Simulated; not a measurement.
Computed results, one entry a study.

```
Lattice dynamics of CaSnSe3 (model cell, started as cubic perovskite with Sn in 
1.0
     5.20869    0.00000    0.00000
     0.00000    5.20869    0.00000
     0.00000    0.00000    5.20869
Ca Sn Se
1 1 3
Direct
  0.00000 0.00000 0.00000
  0.50000 0.50000 0.50000
  0.50000 0.50000 0.00000
  0.50000 0.00000 0.50000
  0.00000 0.50000 0.50000
# method: DFT PBEsol, scalar-relativistic, plane waves, PAW; PAW set soft_1
# program: unnamed code
# settings of one run: cutoff 420 eV, 8×8×8 k-mesh, 2×2×2 q-mesh, Methfessel-Paxton occupations, smearing width 0.2 eV, PAW set soft 1
# cost: 2 runs, 8.6 min in all on 4 threads of Arm Neoverse V2, shared host (the runs of this entry)
# notes: The structure was built from a prototype and need not be the compound’s stable phase. The program’s warnings: eigensolver not converged and vibrations at or below zero. With no gap, or one that is small against the smearing, the frequencies hang on the k mesh and the smearing, most of all near Kohn anomalies. Spin-orbit coupling is left out, which can matter for the heavy elements here. The PAW files were made for PBE and serve the other functionals too. A phonon run warned that its eigensolver left some bands unconverged in a pass. The starting cell was built on a prototype and not taken from a measurement, so the phase need not exist. [rest of the remark cut]
# space group (within 0.01 Å): Pm-3m
# volume per atom: 28.3 Å³
# electronic character: no gap on this mesh
# highest optical mode at the zone centre (no LO-TO term): 235 cm⁻¹
# lowest optical zone-centre mode: -117 cm⁻¹
# lowest mode on the q mesh (acoustic modes at Γ apart): -118 cm⁻¹
# highest frequency on the path or at a solved wavevector: 236 cm⁻¹
# imaginary modes on the 2×2×2 q mesh: yes
```

[Logs are printed without paths, hosts, clocks, repeated set-up lines and the standing remarks that a program may print on its own settings, such as how far it seeks lower states.]

[Hosts, paths, dates, database ids (printed as entryN), source tags and the programs' standing remarks are cut or masked in the printed files.]
